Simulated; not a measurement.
# Calculated records

```json
{"subject": "A low-energy model for ZrS2 (1T sheet): bands, U and J", "lattice_ang": [[0.0, 2.5701, 2.5701], [2.5701, -2.5701, 0.0], [17.0995, 17.0995, -17.0995]], "atoms": [["Zr", 0.0, 0.0, 0.3192], ["S", 0.3333, 0.6667, 0.3681], ["S", 0.6667, 0.3333, 0.2704]], "method": "DFT, PBEsol, plane waves, PAW (and 1 further level or step)", "program": "unnamed code", "settings_of_one_run": "cutoff 420 eV, 6×6×1 k-mesh, smearing width 0.08 eV, default PAW, coordination {\"Zr\": \"octahedral\"}, magnetic state non-magnetic by constraint", "cost": "3 runs, 5.7 min in all on 4 threads of Arm Neoverse V2, shared host (the runs of this entry)", "notes": "The structure was relaxed with PBEsol. Limits: no spin-orbit coupling.", "results": {"zr_t2g": "U 2.33 eV, U′ 1.87 eV, J 0.22 eV, bare V 9.1 eV", "zr_t2g_anion_p": "U 4.95 eV, U′ 4.26 eV, J 0.33 eV, bare V 11.2 eV", "method": "constrained RPA on non-magnetic PBEsol, 6×6×1 mesh, static; search for lower states off"}}
```

[Paths, hosts, dates, memory and timing lines, banners, echoed tables and standing remarks are left out of the program output.]

[Logs are printed without paths, hosts, clocks, repeated set-up lines and the standing remarks that a program may print on its own settings, such as how far it seeks lower states.]

[Runs of the session that timed out or met a known fault of the program may be left out.]

[Hosts, paths, dates, database ids (printed as entryN), source tags and the programs' standing remarks are cut or masked in the printed files.]
